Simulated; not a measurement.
# The perfect W wire along [100], 5 atoms a period

Aim: is the W wire along [100], 5 atoms a period a metal or a semiconductor?

Main program and level: unnamed code; DFT PBE, plane waves, PAW; relaxation of a wire's period, in the first sound run; inputs show where later runs differ.

Most raw output is cut from this account.

### Step 1. Starting point

The cell holds 5 atoms: 5 W. Its edges and angles: a = 9.970 Å, b = 9.970 Å, c = 3.170 Å, α = 90.0°, β = 90.0°, γ = 90.0°. Vacuum lies along a and b. The structure's axis is c.

### Step 2. Relaxation of atoms and period

Band widths follow the bond lengths, so the wire is relaxed first. The atoms and the third cell vector are free; the box across stays fixed as vacuum. A Fermi-Dirac smearing is set since the result may be a metal. The pressure printed is a third of the stress's trace over the whole box, vacuum included; only the stress along the axis is relaxed.

input.yaml reads:

```yaml
crystal:
  lattice:
    - [9.97, 0.0, 0.0]
    - [0.0, 9.97, 0.0]
    - [0.0, 0.0, 3.17]
  atoms:
    - { symbol: W, position: [0.5, 0.5, 0.0] }
    - { symbol: W, position: [0.341023069, 0.341023069, 0.5] }
    - { symbol: W, position: [0.341023069, 0.658976931, 0.5] }
    - { symbol: W, position: [0.658976931, 0.341023069, 0.5] }
    - { symbol: W, position: [0.658976931, 0.658976931, 0.5] }
kpoints:
  mp_grid: { grid: [1, 1, 26] }
scf:
  occupations: { method: fermi_dirac, width: 0.05 }
hamiltonian:
  xc: pbe
relax:
  cell: { fix: [a, b, alpha, beta, gamma] }
  max_steps: 60
```

Started as:

```console
$ dft run input.yaml --threads 8 --pin off --max-ram 16384MiB --backend cpu --events-out ev --progress --plain --runs-dir out
```

It took 14 s on 8 threads of Intel Xeon 6975P-C (Granite Rapids), shared host; peak memory 1.1 GiB.

The steps of the relaxation:

| step | energy less that of the first step (eV) | largest force component (eV/Å) | pressure (GPa) | volume (Å³) |
| --- | --- | --- | --- | --- |
| 1 | 0.0000 | 2.9845 | -9.88 | 315.10 |
| 2 | -2.7717 | 1.2803 | -3.29 | 308.65 |
| 3 | -2.9186 | 1.5984 | 4.75 | 319.30 |
| 4 | -3.2423 | 0.2339 | -0.20 | 320.77 |
| 5 | -3.2993 | 0.0448 | 0.16 | 328.11 |
| 6 | -3.3382 | 0.1021 | 0.35 | 339.62 |
| 7 | -3.3428 | 0.0386 | -0.05 | 342.94 |
| 8 | -3.3435 | 0.0014 | 0.02 | 344.91 |
| 9* | -3.3469 | 0.0006 | 0.03 | 344.91 |

Relaxation steps marked * repeat the geometry before them on a plane-wave basis chosen anew for their cell, so energy and pressure can jump there.

The run keeps the 16 symmetry operations that it works with, so distortions that break them were not tested.

```
cell as run  before  after  change
      c (Å)   3.170  3.470  +9.5 %
```

The atoms that moved most (Å, along periodic axes as changes of fractional coordinates times the final cell, across vacuum about the mean position):

```csv
atom,dx,dy,dz,length
W2,0.278,0.278,0.000,0.393
W3,0.278,-0.278,0.000,0.393
W4,-0.278,0.278,0.000,0.393
W5,-0.278,-0.278,0.000,0.393
```

This step gave:

```yaml
energy_at_zero_smearing: -51909.2570 eV
cell_length_along_the_wire: 3.470 Å
```

The cell's length comes to 3.470 Å with spin left out.

### Step 3. Bands of the perfect wire

This step: DFT PBE, plane waves, PAW; channels and complex bands of a perfect wire.

At the relaxed period the Bloch states of the perfect wire are found at each energy: those that move forward count the open channels, and those that decay describe how a disturbance dies away inside the wire itself. An energy step of 0.035 eV is under the 0.039 eV that the program asks for its thermal average at 300 K.

input.yaml reads:

```yaml
crystal:
  lattice:
    - [9.97, 0.0, 0.0]
    - [0.0, 9.97, 0.0]
    - [0.0, 0.0, 3.4698740421]
  atoms:
    - { symbol: W, position: [0.5, 0.5, 0.0] }
    - { symbol: W, position: [0.368867145, 0.368867145, 0.5] }
    - { symbol: W, position: [0.368867145, 0.631132855, 0.5] }
    - { symbol: W, position: [0.631132855, 0.368867145, 0.5] }
    - { symbol: W, position: [0.631132855, 0.631132855, 0.5] }
kpoints:
  mp_grid: { grid: [1, 1, 24] }
  band_path: { path: ["Γ", Z], npoints: 50 }
scf:
  occupations: { method: fermi_dirac, width: 0.05 }
hamiltonian:
  xc: pbe
output:
  transmission:
    e_range: [-2, 2]
    de: 0.035
    kmesh: [1, 1]
    reduced_basis: true
    leads: [[0, 0]]
  dos: { e_range: [-5, 4] }
  write_potential: true
  write_density: true
  volumetric_format: npy
  elf: true
```

Wall time 93 s (8 threads); peak memory 2.8 GiB; 9.4 min of CPU time.

This step gave:

* energy at zero smearing: -51909.2568 eV
* channels at the energy nearest the Fermi level, one spin: 7
* conductance of the lead as this run defines it: 5.664 G₀
* band gap: 0 eV

The open channels of the lead, one spin by energy, zero at the Fermi level:

| energy (eV) | open channels of the lead, one spin |
| --- | --- |
| -2.000 | 4 |
| -1.895 | 4 |
| -1.790 | 3 |
| -1.685 | 1 |
| -1.615 | 3 |
| -1.510 | 3 |
| -1.405 | 3 |
| -1.300 | 5 |
| -1.195 | 5 |
| -1.090 | 5 |
| -0.985 | 4 |
| -0.915 | 4 |
| -0.810 | 4 |
| -0.705 | 3 |
| -0.600 | 3 |
| -0.495 | 3 |
| -0.390 | 0 |
| -0.285 | 0 |
| -0.215 | 4 |
| -0.110 | 6 |
| -0.005 | 7 |
| 0.100 | 3 |
| 0.205 | 3 |
| 0.310 | 3 |
| 0.415 | 3 |
| 0.485 | 3 |
| 0.590 | 2 |
| 0.695 | 4 |
| 0.800 | 5 |
| 0.905 | 4 |
| 1.010 | 4 |
| 1.115 | 4 |
| 1.185 | 2 |
| 1.290 | 8 |
| 1.395 | 8 |
| 1.500 | 8 |
| 1.605 | 5 |
| 1.710 | 3 |
| 1.815 | 3 |
| 1.885 | 3 |

The slowest values at each energy, most degenerate partners merged, listed up to 1.5 1/Å. Im kz of the slowest decaying states against energy, zero at the Fermi level:

```
energy (eV)  decay 1 (Å⁻¹)  decay 2 (Å⁻¹)  decay 3 (Å⁻¹)  decay 4 (Å⁻¹)
     -2.000         0.0627          0.231          0.308          0.339
     -1.790          0.133          0.208          0.236          0.242
     -1.615          0.167          0.210          0.239          0.284
     -1.405         0.0942          0.198          0.248          0.361
     -1.195          0.225          0.244          0.406          0.517
     -0.985          0.138          0.231          0.256          0.431
     -0.810          0.194          0.213          0.280          0.333
     -0.600          0.112          0.183          0.216          0.219
     -0.390         0.0213         0.0818          0.136          0.157
     -0.215         0.0347         0.0555         0.0600          0.175
     -0.005          0.181          0.245          0.289          0.301
      0.205          0.154          0.173          0.251          0.292
      0.415          0.148          0.188          0.260          0.272
      0.590          0.106          0.117          0.191          0.253
      0.800          0.173          0.250          0.254          0.352
      1.010         0.0600          0.139          0.214          0.238
      1.185         0.0553         0.0726         0.0843          0.139
      1.395         0.0944          0.205          0.226          0.329
      1.605         0.0748          0.111          0.112          0.134
      1.815          0.103          0.111          0.147          0.156
```

The electronic bands at the labelled points (eV, zero at the Fermi level):

```csv
point,band 32,band 33,band 34,band 35,band 36,band 37,band 38,band 39
Γ,-0.75,-0.42,-0.24,-0.24,-0.08,0.50,0.61,0.61
halfway,-1.06,-1.06,-0.11,0.01,0.01,0.86,0.86,1.25
Z,-0.47,-0.47,-0.22,-0.22,0.88,1.18,1.18,1.58
```

ELF in the ca plane at fractional y = 0.369, with atoms of W within 0.2 Å of it. It is the smooth field of the valence electrons, not physical close to the nuclei.

Ten even steps from '0' (0.00) to '9' (0.68), each cell a mean:
```
00000000000000
00000000000000
00000000000000
11110000000111
33211111111223
55322122212245
76423567643346
86437998996346
86448941698446
76447987896346
55544567654455
33567666667653
34555555555554
66545788874456
76448963697446
86448964797346
76435799974346
65422234322246
44321111111234
22211111111122
11000000000011
00000000000000
00000000000000
00000000000000
```
Columns run along c (3.5 Å), rows up along a (10.0 Å). Atoms in or near the plane, at fractional coordinates: W at (0.50, 0.37), W at (0.50, 0.63).

Electrostatic potential energy in the ca plane at fractional y = 0.369, with atoms of W within 0.2 Å of it. With pseudopotentials it is smooth inside the atoms' cores, unlike the true potential.

Values in eV, 24 rows by 14 columns, each cell a mean:
```
  6   6   6   6   6   6   6   6   6   6   6   6   6   6
  6   6   6   6   6   6   6   6   6   6   6   6   6   6
  6   6   6   6   6   6   6   6   6   6   6   6   6   6
  6   6   6   6   6   5   5   5   5   5   6   6   6   6
  6   6   6   5   5   4   3   3   4   4   5   5   6   6
  6   6   5   3   2   0  -2  -2  -2   0   2   4   5   6
  6   5   3  -1  -7 -15 -21 -24 -20 -13  -5   0   3   5
  5   4   0  -8 -25 -42 -53 -55 -51 -39 -21  -5   1   4
  4   3  -2 -15 -38 -56 -63 -63 -62 -53 -32 -10  -1   3
  4   3  -1 -10 -30 -47 -58 -60 -56 -45 -24  -7   0   3
  2   2   1  -2  -9 -19 -28 -31 -26 -17  -7  -1   1   2
  1   1   2   2   0  -2  -4  -4  -3  -1   1   2   2   1
  1   1   1   0  -2  -7 -11 -13 -10  -6  -1   1   1   1
  3   2   0  -6 -19 -34 -45 -48 -43 -31 -15  -4   1   3
  4   3  -1 -14 -36 -55 -62 -63 -62 -52 -30 -10  -1   3
  5   3  -1 -13 -34 -52 -61 -62 -60 -49 -28  -9   0   4
  5   4   2  -4 -16 -29 -39 -42 -37 -27 -12  -2   2   5
  6   5   4   2  -2  -6  -9 -10  -8  -5  -1   2   4   6
  6   6   5   4   3   2   2   1   2   2   4   5   6   6
  6   6   6   6   5   5   5   4   5   5   5   6   6   6
  6   6   6   6   6   6   6   6   6   6   6   6   6   6
  6   6   6   6   6   6   6   6   6   6   6   6   6   6
  6   6   6   6   6   6   6   6   6   6   6   6   6   6
  6   6   6   6   6   6   6   6   6   6   6   6   6   6
```
Columns run along c (3.5 Å; values clipped at the 3rd and 97th percentile), rows up along a (10.0 Å). Atoms in or near the plane, at fractional coordinates: W at (0.50, 0.37), W at (0.50, 0.63).

Valence density in the ca plane at fractional y = 0.369, with atoms of W within 0.2 Å of it. It is the smooth field of the valence electrons, not physical close to the nuclei.

Ten even steps from '_' (0.0 e/Å³) to '@' (5.1 e/Å³), each cell a mean:
```
____________________________
____________________________
____________________________
____________________________
____________________________
____________________________
__________..::::::..________
________::++%%%%%%++::______
______..==@@@@%%@@%%--..____
______..--**@@@@%%**::..____
________..::------::..______
__________........__________
__________..........________
________::==**##**--..______
______..==%%@@@@@@##--..____
______..==%%@@@@@@##--..____
________..--++**++--..______
______________..____________
____________________________
____________________________
____________________________
____________________________
____________________________
____________________________
```
Columns run along c (3.5 Å), rows up along a (10.0 Å). Atoms in or near the plane, at fractional coordinates: W at (0.50, 0.37), W at (0.50, 0.63).

By hand: the program gives 4.4146 × 10^14 S/m² over the cell's cross-section of 99.40 Å² = 9.940 × 10^-19 m², so one cell conducts 4.388 × 10^-4 S. Divided by G0 = 2e²/h = 7.748 × 10^-5 S this is 5.66 G0, a resistance of 2.28 kΩ.

At the computed energy nearest the Fermi level there are 7 channels a spin, and the thermal average gives 5.66 G₀.

### Step 4. Levels at the same atoms, level LDA, cutoff 420 eV

This step: DFT LDA, plane waves, PAW; bands of a perfect wire at the PBE geometry.

The atoms stay at the PBE geometry and the functional changes. At fixed atoms LDA and the gradient-corrected functionals usually give like bands; this run checks that. Against the first PBE run of this kind, the mesh along the wire has 18 points against 24.

input.yaml, the sections that differ from step 3:

```yaml
kpoints:
  mp_grid: { grid: [1, 1, 18] }
  band_path: { path: ["Γ", Z], npoints: 50 }
hamiltonian:
  xc: lda
# crystal, scf: as in step 3
# output: removed
```

Wall time 3.3 s (8 threads); peak memory 1 GiB.

This step gave:

- energy at zero smearing: -50632.7370 eV

Electronic bands along the path, in eV, zero at the Fermi level:

| point | band 32 | band 33 | band 34 | band 35 | band 36 | band 37 | band 38 | band 39 |
| --- | --- | --- | --- | --- | --- | --- | --- | --- |
| Γ | -0.74 | -0.49 | -0.23 | -0.23 | -0.09 | 0.46 | 0.57 | 0.57 |
| halfway | -1.07 | -1.07 | -0.11 | 0.01 | 0.01 | 0.81 | 0.81 | 1.20 |
| Z | -0.46 | -0.46 | -0.21 | -0.21 | 0.92 | 1.11 | 1.11 | 1.50 |

Bands cross the Fermi level, as under PBE at the relaxed period.

### Step 5. Levels at the same atoms, level PBEsol, cutoff 420 eV

This step: DFT PBEsol, plane waves, PAW; bands of a perfect wire at the PBE geometry.

Changes to input.yaml since step 4:

```diff
@@ -17,2 +17,2 @@
 hamiltonian:
-  xc: lda
+  xc: pbesol
```

Wall time 3.1 s (8 threads); peak memory 1 GiB.

Electronic bands along the path, in eV, zero at the Fermi level:

| point | band 32 | band 33 | band 34 | band 35 | band 36 | band 37 | band 38 | band 39 |
| --- | --- | --- | --- | --- | --- | --- | --- | --- |
| Γ | -0.75 | -0.45 | -0.24 | -0.24 | -0.08 | 0.51 | 0.61 | 0.61 |
| halfway | -1.07 | -1.07 | -0.11 | 0.01 | 0.01 | 0.85 | 0.85 | 1.24 |
| Z | -0.46 | -0.46 | -0.23 | -0.23 | 0.89 | 1.16 | 1.16 | 1.57 |

Bands cross the Fermi level, as under PBE at the relaxed period.

### Step 6. Levels at the same atoms, level r2SCAN, cutoff 500 eV

This step: DFT r2SCAN, plane waves, PAW; bands of a perfect wire at the PBE geometry.

The atoms stay at the PBE geometry and the functional changes. r2SCAN also reads the kinetic-energy density; it often gives larger moments and wider gaps than PBE, at a higher cost. Against the first PBE run of this kind, the cutoff is 500 eV against 420 and the mesh along the wire has 18 points against 24.

Changes to input.yaml since step 5:

```diff
@@ -17,2 +17,2 @@
 hamiltonian:
-  xc: pbesol
+  xc: r2scan
```

It took 7.5 s on 8 threads; peak memory 1.8 GiB; 54 s of CPU time.

The electronic bands at the labelled points (eV, zero at the Fermi level):

```
  point  band 32  band 33  band 34  band 35  band 36  band 37  band 38  band 39
      Γ    -0.83    -0.25    -0.25    -0.19     0.03     0.72     0.80     0.80
halfway    -1.07    -1.07    -0.12     0.01     0.01     1.07     1.07     1.50
      Z    -0.53    -0.53    -0.24    -0.24     0.86     1.41     1.41     1.91
```

Bands cross the Fermi level, as under PBE at the relaxed period.

### Step 7. Two-component spinors

This step: DFT PBE, plane waves, fully relativistic PAW; bands of a perfect wire with spin-orbit coupling.

Spin-orbit coupling mixes the spins and splits bands that cross or touch without it, so it can open or close channels. Fully relativistic datasets take the place of the scalar ones. Against the first PBE run of this kind, the mesh along the wire has 15 points against 24.

Changes to input.yaml since step 6:

```diff
@@ -12,3 +12,3 @@
 kpoints:
-  mp_grid: { grid: [1, 1, 18] }
+  mp_grid: { grid: [1, 1, 15] }
   band_path: { path: ["Γ", Z], npoints: 50 }
@@ -17,2 +17,6 @@
 hamiltonian:
-  xc: r2scan
+  xc: pbe
+  pseudopotentials: { kind: paw_fr }
+magnetization:
+  noncollinear: true
+  spin_orbit: true
```

Elapsed: 34 s, on 8 threads; peak memory 3.5 GiB.

This step gave:

| Item | Value |
| --- | --- |
| energy at zero smearing | -52032.3799 eV |

Electronic bands along the path, in eV, zero at the Fermi level:

| point | band 65 | band 66 | band 67 | band 68 | band 69 | band 70 | band 71 | band 72 |
| --- | --- | --- | --- | --- | --- | --- | --- | --- |
| Γ | -0.58 | -0.58 | -0.17 | -0.17 | -0.15 | -0.15 | -0.14 | -0.14 |
| halfway | -1.08 | -1.08 | -0.15 | -0.15 | 0.00 | 0.00 | 0.04 | 0.04 |
| Z | -0.35 | -0.35 | -0.31 | -0.31 | -0.18 | -0.18 | 0.66 | 0.66 |

Bands cross the Fermi level, as under PBE at the relaxed period, with no moment.

### Step 8. Strain along the wire, period over the relaxed period 0.97, k-mesh 1×1×18

This step: DFT PBE, plane waves, PAW; relaxation at a fixed period.

The period is set to 0.97 times the relaxed one and the atoms relax within it: strain changes bond lengths and angles, which shifts the bands against each other. Against the first PBE run of this kind, the mesh along the wire has 18 points against 24.

The cell differs from the one that the last finished run ended in (c 3.470 → 3.366 Å).

Changes to input.yaml since step 7:

```diff
@@ -4,3 +4,3 @@
     - [0.0, 9.97, 0.0]
-    - [0.0, 0.0, 3.4698740421]
+    - [0.0, 0.0, 3.3657778208]
   atoms:
@@ -12,3 +12,3 @@
 kpoints:
-  mp_grid: { grid: [1, 1, 15] }
+  mp_grid: { grid: [1, 1, 18] }
   band_path: { path: ["Γ", Z], npoints: 50 }
@@ -18,5 +18,6 @@
   xc: pbe
-  pseudopotentials: { kind: paw_fr }
-magnetization:
-  noncollinear: true
-  spin_orbit: true
+relax:
+  max_steps: 40
+  f_tol: 0.02
+output:
+  stress: true
```

Run time: 5.7 s. Hardware: 8 threads; peak memory 1.1 GiB; 38 s of CPU time.

(Part 1 of 2 ends here.)

[Logs are printed without paths, hosts, clocks, repeated set-up lines and the standing remarks that a program may print on its own settings, such as how far it seeks lower states.]

[Hosts, paths, dates, database ids (printed as entryN), source tags and the programs' standing remarks are cut or masked in the printed files.]
